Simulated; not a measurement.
Entries from a set of simulations; values are calculated unless marked as measured.

```
! title: Simulated STM of Ta(100)-p(2x2)-C, bridge site
! method: plane-wave DFT, PBEsol, built-in PAW; Tersoff-Hamann images (and 1 further level or step)
! program: unnamed code
! settings of one run: cutoff 420 eV, 10×10×1 k-mesh, Fermi-Dirac occupations, smearing width 0.05 eV, surface Ta(100)-p(2x2)-C, bridge site, biases (-0.1, -0.5, -1, 0.1, 0.5, 1) V, heights (2.5, 4) Å, PAW set soft 2
! cost: 4 runs, 30 min in all on 4 threads of Arm Neoverse V1, shared host (the runs of this entry)
! notes: The program’s warnings: slots ram shed and xc potential rough in thin density. Windows of 0.1 eV or less hold few states of the mesh, so their images are sensitive to sampling. The in-plane cell was held at the value typed in, not relaxed. Spin-orbit coupling is left out, which matters for the bands of elements this heavy.
! work function: 3.97 eV
! filled states, sample bias -0.1 V, setpoint the mean density at 2.5 Å: corrugation 0.98 Å, highest 1.3 Å off the nearest upper atom (Ta)
! filled states, sample bias -0.1 V, setpoint the mean density at 4 Å: corrugation 0.45 Å, highest 1.3 Å off the nearest upper atom (Ta)
! filled states, sample bias -0.5 V, setpoint the mean density at 2.5 Å: corrugation 1.2 Å, highest 1.3 Å off the nearest upper atom (Ta)
! filled states, sample bias -0.5 V, setpoint the mean density at 4 Å: corrugation 0.58 Å, highest 1.3 Å off the nearest upper atom (Ta)
! filled states, sample bias -1 V, setpoint the mean density at 2.5 Å: corrugation 1.2 Å, highest 1.3 Å off the nearest upper atom (Ta)
! filled states, sample bias -1 V, setpoint the mean density at 4 Å: corrugation 0.63 Å, highest 1.3 Å off the nearest upper atom (Ta)
! empty states, sample bias +0.1 V, setpoint the mean density at 2.5 Å: corrugation 0.79 Å, highest 1.3 Å off the nearest upper atom (Ta)
! empty states, sample bias +0.1 V, setpoint the mean density at 4 Å: corrugation 0.43 Å, highest 1.3 Å off the nearest upper atom (Ta)
! empty states, sample bias +0.5 V, setpoint the mean density at 2.5 Å: corrugation 1.5 Å, highest 1.3 Å off the nearest upper atom (Ta)
! empty states, sample bias +0.5 V, setpoint the mean density at 4 Å: corrugation 0.77 Å, highest 1.3 Å off the nearest upper atom (Ta)
! empty states, sample bias +1 V, setpoint the mean density at 2.5 Å: corrugation 1.1 Å, highest 1.3 Å off the nearest upper atom (Ta)
! empty states, sample bias +1 V, setpoint the mean density at 4 Å: corrugation 0.56 Å, highest 1.3 Å off the nearest upper atom (Ta)
CELL_PARAMETERS angstrom
6.62000 0.00000 0.00000
0.00000 6.62000 0.00000
0.00000 0.00000 25.50538
ATOMIC_POSITIONS crystal
Ta 0.00000 0.00000 0.33326
Ta 0.00000 0.50000 0.33326
Ta 0.50000 0.00000 0.33326
Ta 0.50000 0.50000 0.33326
Ta 0.25000 0.25000 0.39815
Ta 0.25000 0.75000 0.39815
Ta 0.75000 0.25000 0.39815
Ta 0.75000 0.75000 0.39815
Ta 0.99989 0.00000 0.46089
Ta 0.00149 0.50000 0.46101
Ta 0.50011 0.00000 0.46089
Ta 0.49851 0.50000 0.46101
Ta 0.25000 0.24467 0.52870
Ta 0.25000 0.75533 0.52870
Ta 0.75000 0.25263 0.52527
Ta 0.75000 0.74737 0.52527
Ta 0.95485 0.00000 0.59292
Ta 0.99639 0.50000 0.57965
Ta 0.54515 0.00000 0.59292
Ta 0.50361 0.50000 0.57965
C 0.25000 0.00000 0.58457
```

[Logs are printed without paths, hosts, clocks, repeated set-up lines and the standing remarks that a program may print on its own settings, such as how far it seeks lower states.]

[Hosts, paths, dates, database ids (printed as entryN), source tags and the programs' standing remarks are cut or masked in the printed files.]
